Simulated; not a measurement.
# 1T-SrI2 monolayer in a perpendicular field

Wanted: the out-of-plane response of the 1T-SrI2 monolayer. A positive field points along +c.

Main program and level: unnamed code; plane-wave DFT, PBE-D3(BJ), built-in PAW (set soft_1); PAW set soft_1.

### 1. The structure

The cell holds 3 atoms: 2 I and 1 Sr. Its edges and angles: a = 4.522 Å, b = 4.522 Å, c = 38.812 Å, α = 90.0°, β = 90.0°, γ = 120.0°. Vacuum lies along c.

### 2. Relaxing the slab

The starting cell is a guess, so the in-plane lattice and the atoms are relaxed first, with the slab cut off from its images along the normal.

File input.yaml:

```yaml
crystal:
  lattice:
    - [4.522365, 0.0, 0.0]
    - [-2.2611825, 3.9164829752, 0.0]
    - [0.0, 0.0, 38.8123622131]
  atoms:
    - { symbol: I, position: [0.6666666667, 0.3333333333, 0.4495990196] }
    - { symbol: Sr, position: [0.0, 0.0, 0.5] }
    - { symbol: I, position: [0.3333333333, 0.6666666667, 0.5504009804] }
  periodic: [true, true, false]
kpoints:
  mp_grid: { grid: [12, 12, 1] }
hamiltonian:
  xc: pbe
  dispersion: d3bj
  pseudopotentials: { kind: paw, paw: { folder: soft_1 } }
scf:
  occupations: { method: fermi_dirac, width: 0.05 }
  convergence: { dr2_threshold: 1.0e-09 }
relax:
  f_tol: 0.004
  max_steps: 90
  cell: {}
output:
  write_potential: true
  write_density: true
  volumetric_format: npy
```

Command:

```bash
> dft run input.yaml --threads 2 --pin off --max-ram 3072MiB --backend cpu --events-out ev --progress --plain --runs-dir out
```

Numbers of over 12 decimals in the logs are rounded to 6 here.

Output:

```text
Warning: relax.cell: scf.convergence.dr2_threshold = 1e-9 eV is looser than the 1.54995647362e-10 eV advised for a relaxation that steers and ends on the stress (1e-10 eV for each atom of the cell: 3, times the square of relax.cell.stress_2d_tol = 0.05 N/m over 13.9 Å (the atoms' height at the walk's start and 5 Å past either face), 3.594e-2 GPa, over a crystal's default 0.05). What an SCF threshold leaves in a stress goes as its square root, and in the free energy as the threshold itself, and one threshold admits the most on a small cell: [figures from the program's tests cut] Set scf.convergence.dr2_threshold to 1.54995647362e-10 eV or tighter. [rest of the remark cut]
Engine: dft, x86_64-unknown-linux-gnu
Pseudopotentials: kind: paw
Pseudopotential: I, paw, valence charge 17, recommended cutoff 420 eV (normal), soft_1/I.paw
Pseudopotential: Sr, paw, valence charge 10, recommended cutoff 420 eV (normal), soft_1/Sr.paw
Functional definition: PBE
  parameter kappa = 0.804
  parameter beta = 0.066725
  exchange = pbe_x(kappa = kappa, mu = beta*pi^2/3)
  correlation = pbe_c(beta = beta)
Crystal: 3 atoms, lattice volume = 687.435 Å³
Basis set: ecut = 420 eV, 13443 PW (Γ), exchange–correlation on 64×64×540 points (8 copies of the dense FFT grid, shifted against one another)
Bands: 27, of which v1, the nominal top of the filled ones, is band 22 counted from 1 (21 counted from 0)
Symmetry: 12 space group operations
Space group: P-3m1 (ITA 164), of the structure as read, at distance tolerance 8.8e-5 Å
k-points: 19 of 144
Non-local potential: I, projectors of the file, l = 0: 2, l = 1: 2, l = 2: 2, l = 3: 1
Non-local potential: Sr, projectors of the file, l = 0: 3, l = 1: 2, l = 2: 2
PAW form: soft (Blöchl's): semilocal exchange-correlation on the pseudo side does not see the compensation charge
PAW one-centre angular grid: I, 590 points (default); XC on 64 Gauss nodes
PAW one-centre angular grid: Sr, 110 points (default); XC on 64 Gauss nodes
Initial density: superposition of atomic densities (neutral atoms: chi_scale 0, normalization atom)
Initial wavefunctions: pseudopotential atomic-orbital guess
Functional: x = pbe(κ = 0.804, μ = 0.219515), c = pbe(β = 0.066725)
iter 1 solved again at ethr=1.10e-3 eV; its pass at ethr=3.10e-3 eV (dr2=4.82e-1 eV) is discarded
SCF iter   1: F=—  HF=-18575.990955 eV  |F-HF|=—  |Δ(HF+E_count)|=         —  Δρ=5.97e-3  dr2=4.84e-1  ethr=1.10e-3  ⟨swp⟩=1.5  Hψ=5890  notcnv=0
preconditioner: auto → Resta (q_TF=auto, 1.726 Å⁻¹)  ε∞=1.4  [insulator: Δε(μ)=3.875 eV  Ē_g=9.185 eV  σ=0.050 eV  W_gap=1.00  n_scr=62 (ndim 8)  ℏωp=5.7 eV  f_vac=0.791  D(μ)=0.00/eV (n_scr^D=0)  ε∞_Penn≈1.4  vacuum switching on, ρ_ref=6.1e-3 e/Å³]
SCF iter   2: F=—  HF=-18575.929316 eV  |F-HF|=—  |Δ(HF+E_count)|=   6.16e-2  Δρ=2.75e-3  dr2=6.81e-2  ethr=1.10e-3  ⟨swp⟩=4.4  Hψ=970  notcnv=0
SCF iter   3: F=—  HF=-18575.947728 eV  |F-HF|=—  |Δ(HF+E_count)|=   1.84e-2  Δρ=1.20e-3  dr2=2.07e-2  ethr=1.55e-4  ⟨swp⟩=4.5  Hψ=1107  notcnv=0  defer=2
SCF iter   4: F=—  HF=-18575.949350 eV  |F-HF|=—  |Δ(HF+E_count)|=   1.62e-3  Δρ=3.80e-4  dr2=1.78e-3  ethr=4.70e-5  ⟨swp⟩=3.4  Hψ=933  notcnv=0  defer=3
SCF iter   5: F=—  HF=-18575.950165 eV  |F-HF|=—  |Δ(HF+E_count)|=   8.15e-4  Δρ=1.08e-4  dr2=5.86e-5  ethr=4.04e-6  ⟨swp⟩=2.9  Hψ=795  notcnv=0  defer=3
SCF iter   6: F=—  HF=-18575.950265 eV  |F-HF|=—  |Δ(HF+E_count)|=   9.98e-5  Δρ=1.35e-5  dr2=1.26e-6  ethr=1.33e-7  ⟨swp⟩=3.5  Hψ=1096  notcnv=0  defer=3
SCF iter   7: F=—  HF=-18575.950357 eV  |F-HF|=—  |Δ(HF+E_count)|=   9.17e-5  Δρ=2.85e-6  dr2=3.97e-8  ethr=2.86e-9  ⟨swp⟩=3.1  Hψ=1053  notcnv=0  defer=3
SCF iter   8: F=—  HF=-18575.950357 eV  |F-HF|=—  |Δ(HF+E_count)|=   7.13e-8  Δρ=6.04e-7  dr2=3.33e-9  ethr=9.03e-11  ⟨swp⟩=3.2  Hψ=934  notcnv=0  defer=3
SCF iter   9: F=-18575.950357 eV  HF=-18575.950357 eV  |F-HF|=2.18e-11  |Δ(HF+E_count)|=   5.96e-9  Δρ=9.48e-8  dr2=9.38e-11  ethr=2.27e-12  ⟨swp⟩=13.2  Hψ=3867  notcnv=0
SCF 1 converged in 9 iterations: F = -18575.950357 eV  dr2 = 9.38e-11
  greatest PAW one-centre occupation: 0.999 electrons in one spin orbital (limit 2), on the I atom at site 2 (counted from 0), in its partial waves of l = 2
relax step   1: F+E_penalty+E_count = -18575.95035693 eV  Δ(F+E_penalty+E_count) = +0.000e0 eV  max|allowed force component| = 8.742e-2 eV/Å  Δτ_max = 0.0000 Å  P = +0.721 N/m  Ω = 687.435 Å³  fix = [c, alpha, beta]  reactions: c +0.000 N/m  (9 SCF iters, accepted)
Crystal: 3 atoms, lattice volume = 703.150 Å³
Basis set: ecut = 420 eV, 13815 PW (Γ), exchange–correlation on 64×64×540 points (8 copies of the dense FFT grid, shifted against one another)
Initial density: handed on by an earlier stage of this run
Initial wavefunctions: those handed on with the density
iter 1 solved again at ethr=1.17e-5 eV; its pass at ethr=3.10e-3 eV (dr2=5.15e-3 eV) is discarded
SCF iter   1: F=—  HF=-18575.972270 eV  |F-HF|=—  |Δ(HF+E_count)|=         —  Δρ=6.45e-4  dr2=4.54e-3  ethr=1.17e-5  ⟨swp⟩=3.4  Hψ=4466  notcnv=0
preconditioner: auto → Resta (q_TF=auto, 1.719 Å⁻¹)  ε∞=1.4  [insulator: Δε(μ)=3.921 eV  Ē_g=9.056 eV  σ=0.050 eV  W_gap=1.00  n_scr=74 (ndim 8)  ℏωp=5.6 eV  f_vac=0.800  D(μ)=0.00/eV (n_scr^D=0)  ε∞_Penn≈1.4  vacuum switching on, ρ_ref=5.9e-3 e/Å³]
SCF iter   2: F=—  HF=-18575.971651 eV  |F-HF|=—  |Δ(HF+E_count)|=   6.19e-4  Δρ=2.82e-4  dr2=8.45e-4  ethr=1.03e-5  ⟨swp⟩=3.2  Hψ=997  notcnv=0
SCF iter   3: F=—  HF=-18575.971565 eV  |F-HF|=—  |Δ(HF+E_count)|=   8.67e-5  Δρ=1.59e-4  dr2=1.87e-4  ethr=1.92e-6  ⟨swp⟩=3.2  Hψ=781  notcnv=0
SCF iter   4: F=—  HF=-18575.971576 eV  |F-HF|=—  |Δ(HF+E_count)|=   1.11e-5  Δρ=5.87e-5  dr2=2.80e-5  ethr=4.25e-7  ⟨swp⟩=2.1  Hψ=650  notcnv=0
SCF iter   5: F=—  HF=-18575.971569 eV  |F-HF|=—  |Δ(HF+E_count)|=   6.77e-6  Δρ=1.07e-5  dr2=7.65e-7  ethr=6.36e-8  ⟨swp⟩=2.7  Hψ=786  notcnv=0
SCF iter   6: F=—  HF=-18575.971659 eV  |F-HF|=—  |Δ(HF+E_count)|=   9.00e-5  Δρ=1.38e-6  dr2=2.27e-8  ethr=1.74e-9  ⟨swp⟩=2.9  Hψ=998  notcnv=0
SCF iter   7: F=—  HF=-18575.971659 eV  |F-HF|=—  |Δ(HF+E_count)|=   6.40e-9  Δρ=3.31e-7  dr2=1.18e-9  ethr=5.16e-11  ⟨swp⟩=3.4  Hψ=934  notcnv=0
SCF iter   8: F=-18575.971659 eV  HF=-18575.971659 eV  |F-HF|=3.64e-12  |Δ(HF+E_count)|=  2.58e-10  Δρ=6.89e-8  dr2=3.65e-11  ethr=2.27e-12  ⟨swp⟩=12.5  Hψ=3764  notcnv=0
SCF 2 converged in 8 iterations: F = -18575.971659 eV  dr2 = 3.65e-11
relax step   2: F+E_penalty+E_count = -18575.97165888 eV  Δ(F+E_penalty+E_count) = -2.130e-2 eV  max|allowed force component| = 1.987e-2 eV/Å  Δτ_max = 0.0571 Å  P = +0.679 N/m  Ω = 703.150 Å³  energy of the carried Pulay correction = -1.222e-4 eV  fix = [c, alpha, beta]  reactions: c +0.000 N/m  (8 SCF iters, accepted)
Crystal: 3 atoms, lattice volume = 730.452 Å³
Basis set: ecut = 420 eV, 14319 PW (Γ), exchange–correlation on 64×64×540 points (8 copies of the dense FFT grid, shifted against one another)
iter 1 solved again at ethr=9.31e-6 eV; its pass at ethr=3.10e-3 eV (dr2=4.10e-3 eV) is discarded
SCF iter   1: F=—  HF=-18575.989010 eV  |F-HF|=—  |Δ(HF+E_count)|=         —  Δρ=6.48e-4  dr2=3.17e-3  ethr=9.31e-6  ⟨swp⟩=4.9  Hψ=4797  notcnv=0
preconditioner: auto → Resta (q_TF=auto, 1.708 Å⁻¹)  ε∞=1.4  [insulator: Δε(μ)=4.128 eV  Ē_g=9.052 eV  σ=0.050 eV  W_gap=1.00  n_scr=74 (ndim 8)  ℏωp=5.5 eV  f_vac=0.803  D(μ)=0.00/eV (n_scr^D=0)  ε∞_Penn≈1.4  vacuum switching on, ρ_ref=5.9e-3 e/Å³]
SCF iter   2: F=—  HF=-18575.988796 eV  |F-HF|=—  |Δ(HF+E_count)|=   2.14e-4  Δρ=3.02e-4  dr2=6.98e-4  ethr=7.21e-6  ⟨swp⟩=2.6  Hψ=829  notcnv=0
SCF iter   3: F=—  HF=-18575.988942 eV  |F-HF|=—  |Δ(HF+E_count)|=   1.46e-4  Δρ=1.14e-4  dr2=3.11e-4  ethr=1.59e-6  ⟨swp⟩=3.1  Hψ=741  notcnv=0
SCF iter   4: F=—  HF=-18575.988890 eV  |F-HF|=—  |Δ(HF+E_count)|=   5.20e-5  Δρ=2.88e-5  dr2=4.74e-6  ethr=7.07e-7  ⟨swp⟩=3.4  Hψ=994  notcnv=0
SCF iter   5: F=—  HF=-18575.988893 eV  |F-HF|=—  |Δ(HF+E_count)|=   3.11e-6  Δρ=5.57e-6  dr2=1.38e-7  ethr=1.08e-8  ⟨swp⟩=3.3  Hψ=890  notcnv=0
SCF iter   6: F=—  HF=-18575.988974 eV  |F-HF|=—  |Δ(HF+E_count)|=   8.11e-5  Δρ=1.09e-6  dr2=5.25e-9  ethr=3.14e-10  ⟨swp⟩=3.3  Hψ=1081  notcnv=0
SCF iter   7: F=-18575.988974 eV  HF=-18575.988974 eV  |F-HF|=5.02e-10  |Δ(HF+E_count)|=   1.05e-8  Δρ=2.95e-7  dr2=5.13e-10  ethr=2.27e-12  ⟨swp⟩=13.2  Hψ=3969  notcnv=0
SCF 3 converged in 7 iterations: F = -18575.988974 eV  dr2 = 5.13e-10
relax step   3: F+E_penalty+E_count = -18575.98897444 eV  Δ(F+E_penalty+E_count) = -1.732e-2 eV  max|allowed force component| = 7.344e-2 eV/Å  Δτ_max = 0.0628 Å  P = +0.400 N/m  Ω = 730.452 Å³  energy of the carried Pulay correction = -3.280e-4 eV  fix = [c, alpha, beta]  reactions: c +0.000 N/m  (7 SCF iters, accepted)
[...]
relax step   4: F+E_penalty+E_count = -18575.99398985 eV  Δ(F+E_penalty+E_count) = -5.015e-3 eV  max|allowed force component| = 1.979e-2 eV/Å  Δτ_max = 0.0035 Å  P = +0.008 N/m  Ω = 745.810 Å³  energy of the carried Pulay correction = -4.404e-4 eV  fix = [c, alpha, beta]  reactions: c +0.000 N/m  (7 SCF iters, accepted)
[...]
relax step   5: F+E_penalty+E_count = -18575.99424616 eV  Δ(F+E_penalty+E_count) = -2.563e-4 eV  max|allowed force component| = 9.009e-5 eV/Å  Δτ_max = 0.0113 Å  P = +0.015 N/m  Ω = 748.698 Å³  energy of the carried Pulay correction = -4.613e-4 eV  fix = [c, alpha, beta]  reactions: c +0.000 N/m  (6 SCF iters, accepted)
Initial wavefunctions: pseudopotential atomic-orbital guess (no wavefunctions were taken with the density)
iter 1 solved again at ethr=1.62e-6 eV; its pass at ethr=3.10e-3 eV (dr2=7.11e-4 eV) is discarded
SCF iter   1: F=—  HF=-18575.987048 eV  |F-HF|=—  |Δ(HF+E_count)|=         —  Δρ=1.15e-4  dr2=2.74e-6  ethr=1.62e-6  ⟨swp⟩=5.2  Hψ=6803  notcnv=0
eigensolver tolerance schedule: the retry pair's looser diagonalisation over-reported the residual by 258.63 of it (diagonalisation noise at 0.16 of the residual, at the tolerance the schedule requests for it); recorded, not acted on — ethr = c·dr2/N_el stays at c = 1.0e-1
preconditioner: auto → Resta (q_TF=auto, 1.701 Å⁻¹)  ε∞=1.4  [insulator: Δε(μ)=4.209 eV  Ē_g=8.997 eV  σ=0.050 eV  W_gap=1.00  n_scr=74 (ndim 8)  ℏωp=5.4 eV  f_vac=0.804  D(μ)=0.00/eV (n_scr^D=0)  ε∞_Penn≈1.4  vacuum switching on, ρ_ref=5.9e-3 e/Å³]
SCF iter   2: F=—  HF=-18575.992153 eV  |F-HF|=—  |Δ(HF+E_count)|=   5.11e-3  Δρ=5.74e-5  dr2=6.37e-7  ethr=6.23e-9  ⟨swp⟩=4.1  Hψ=1273  notcnv=0
SCF iter   3: F=—  HF=-18575.994479 eV  |F-HF|=—  |Δ(HF+E_count)|=   2.33e-3  Δρ=9.06e-6  dr2=1.47e-7  ethr=1.45e-9  ⟨swp⟩=3.2  Hψ=885  notcnv=0
SCF iter   4: F=—  HF=-18575.994581 eV  |F-HF|=—  |Δ(HF+E_count)|=   1.02e-4  Δρ=3.12e-6  dr2=9.37e-9  ethr=3.34e-10  ⟨swp⟩=3.6  Hψ=919  notcnv=0
SCF iter   5: F=-18575.994607 eV  HF=-18575.994606 eV  |F-HF|=7.08e-7  |Δ(HF+E_count)|=   2.47e-5  Δρ=3.14e-7  dr2=3.91e-10  ethr=2.27e-12  ⟨swp⟩=17.8  Hψ=5107  notcnv=0
SCF 6 converged in 5 iterations: F = -18575.994607 eV  dr2 = 3.91e-10
relax step   6: F+E_penalty+E_count = -18575.99460666 eV  Δ(F+E_penalty+E_count) = -3.605e-4 eV  max|allowed force component| = 1.839e-4 eV/Å  Δτ_max = 0.0000 Å  P = +0.013 N/m  Ω = 748.698 Å³  fix = [c, alpha, beta]  reactions: c +0.000 N/m  stress off target by 1.28e-2 N/m on what of the cell is left free  SCF on the basis re-selected at this cell (its energy is not comparable with the rows above)  (5 SCF iters)
basis re-selected at this cell: Δ(F+E_penalty+E_count) = -3.605e-4 eV, ΔP = -0.002 N/m vs the last step (what re-selecting the basis moved, of the pressure what is left beyond the Pulay correction that the steps carried, after the strain that the cell walked since its last selection, with what the two solves' SCF thresholds leave and, on support functions, any second-order correction that the steps lacked; it is no m [...]
WARN: The output density's exchange-correlation potential varies sharply where the density is thin. Do not read a vacuum level from v_tot or v_xc, or from such a field of the output density. On a cell that repeats whose density bears no net charge and no dipole along the vacuum's axis use v_es (v_loc + v_h of the components); under efield.dipole_correction with no amplitude use v_es + v_field, which holds any externa [...]
SCF converged after 5 iterations
Free energy (F): -18575.994607 eV
Harris-Foulkes:  -18575.994606 eV  (|F-HF|=7.08e-7)
Internal energy: -18575.994607 eV  (E = F + TS)
E sigma→0 (E₀):  -18575.994607 eV
Fermi energy:    -4.734646 eV
--- Per-component energies (eV) ---
  E_band       = -1373.626468
  E_kinetic    = 550.828828
  E_local      = -75867.082497  (includes V_loc(G=0)·N_el)
  E_nonlocal   = 465.359228
  E_hartree    = 37279.112074
  E_xc         = -391.230783
  E_vxc        = -377.739342  (∫ρ·V_xc dr)
  E_paw        = -12259.749524  (= ΣΔE_a)
  E_vpaw       = -703.214872  (= ΣTr[D̂ρ^β])
  E_aug_tail   = -0.004980  (compensation charges beyond the density's cutoff)
  E_ewald      = 31647.329224
  E_disp       = -0.556176  (pairwise vdW)
  E_smearing   = -0.000000  (= −TS)
  E_closure    = -0.000000  (closes the sum)
  Σ components = -18575.994607   (vs F -18575.994607, Δ=0.00e0)
--- Forces (eV/Å), atoms counted from 1 ---
  atom   1  I     -0.00000000     0.00000000     0.00018391
  atom   2  Sr    -0.00000000     0.00000000     0.00000000
  atom   3  I      0.00000000    -0.00000000    -0.00018391
  max |Σ_I F_I| component: 2.71e-20 eV/Å
--- 2D stress c σ (N/m, compression-positive) ---
        0.012769       0.000000      -0.000000
        0.000000       0.012769       0.000000
       -0.000000       0.000000       0.000000
  P = ½ c Tr σ = 0.0128 N/m
--- Band table (eV; the first three rows and the last of 19) ---
  k-point 0: bands = [... 18 lower, -7.4755, -7.0763, -6.8488, -6.8488, -2.2393, -1.6942 (-1.6942°), -1.6942 (-1.6942°), -1.4403, ... 1 higher]
  k-point 1: bands = [... 18 lower, -7.4741, -7.0167, -6.9808, -6.8829, -2.0703, -1.7812 (-1.7812°), -1.6107 (-1.6107°), -1.4259, ... 1 higher]
  k-point 2: bands = [... 18 lower, -7.4707, -7.2875, -6.9721, -6.9611, -2.0809, -1.5110 (-1.5110°), -1.3813 (-1.3813°), -1.3431, ... 1 higher]
  k-point 18: bands = [... 18 lower, -8.0321, -7.5246, -7.4081, -7.4081, -1.3807, -1.2879, -1.2879, 0.0463, ... 1 higher]
  ° read free of the cell's end (the report's vacuum.weakly_bound_levels)
--- Relaxed structure (5 steps of the walk, 5 accepted, 1 SCFs on fresh bases) ---
  F+E_penalty+E_count = -18575.99460666 eV   max|allowed force component| = 1.839e-4 eV/Å   (the final SCF, on the basis selected at the relaxed cell)
  cell:  # Å, volume = 748.6979 Å³
    - [4.719576, 0, 0]
    - [-2.359788, 4.087273, 0]
    - [0, 0, 38.8123622131]
  atoms:
    - { symbol: I, position: [0.666667, 0.333333, 0.452890] }
    - { symbol: Sr, position: [0, 0, 0.5] }
    - { symbol: I, position: [0.333333, 0.666667, 0.547110] }
```

Elapsed: 38 s, on 2 threads of Intel Xeon Platinum 8559C (Emerald Rapids), shared host; peak memory 1.1 GiB; 73 s of CPU time.

Step by step:

```
step  energy less that of the first step (eV)  largest force component (eV/Å)  volume (Å³)
   1                                   0.0000                          0.0874       687.44
   2                                  -0.0213                          0.0199       703.15
   3                                  -0.0386                          0.0734       730.45
   4                                  -0.0436                          0.0198       745.81
   5                                  -0.0439                          0.0001       748.70
  6*                                  -0.0442                          0.0002       748.70
```

Relaxation steps marked * repeat the geometry before them on a plane-wave basis chosen anew for their cell, so energy and pressure can jump there.

Forces are held to the 12 operations that the run works with; a distortion that breaks them can't arise in this run.

```csv
cell as run,before,after,change
a (Å),4.522,4.720,+4.4 %
b (Å),4.522,4.720,+4.4 %
```

The atoms that moved most (Å, along periodic axes as changes of fractional coordinates times the final cell, across vacuum about the mean position):

| atom | dx | dy | dz | length |
| --- | --- | --- | --- | --- |
| I1 | 0.000 | 0.000 | 0.128 | 0.128 |
| I3 | 0.000 | 0.000 | -0.128 | 0.128 |

The relaxed structure:

```cif
data_structure
_symmetry_space_group_name_H-M 'P 1'
_symmetry_Int_Tables_number 1
_cell_length_a 4.7196
_cell_length_b 4.7196
_cell_length_c 38.8124
_cell_angle_alpha 90.000
_cell_angle_beta 90.000
_cell_angle_gamma 120.000
_cell_volume 748.70
loop_
_atom_site_label
_atom_site_type_symbol
_atom_site_fract_x
_atom_site_fract_y
_atom_site_fract_z
_atom_site_occupancy
I1 I 0.66667 0.33333 0.45289 1
Sr2 Sr 0.00000 0.00000 0.50000 1
I3 I 0.33333 0.66667 0.54711 1
```

This step gave:

* gap on the k-mesh: 4.208 eV

The lattice constant a goes from 4.522 to 4.720 Å.

(Part 1 of 2 ends here.)

[Logs are printed without paths, hosts, clocks, repeated set-up lines and the standing remarks that a program may print on its own settings, such as how far it seeks lower states.]

[Hosts, paths, dates, database ids (printed as entryN), source tags and the programs' standing remarks are cut or masked in the printed files.]

[Maps of the electrostatic potential energy from the program leave out the sawtooth potential of an applied field or a dipole correction, so their vacuum need not be flat; planar profiles and work functions include it.]
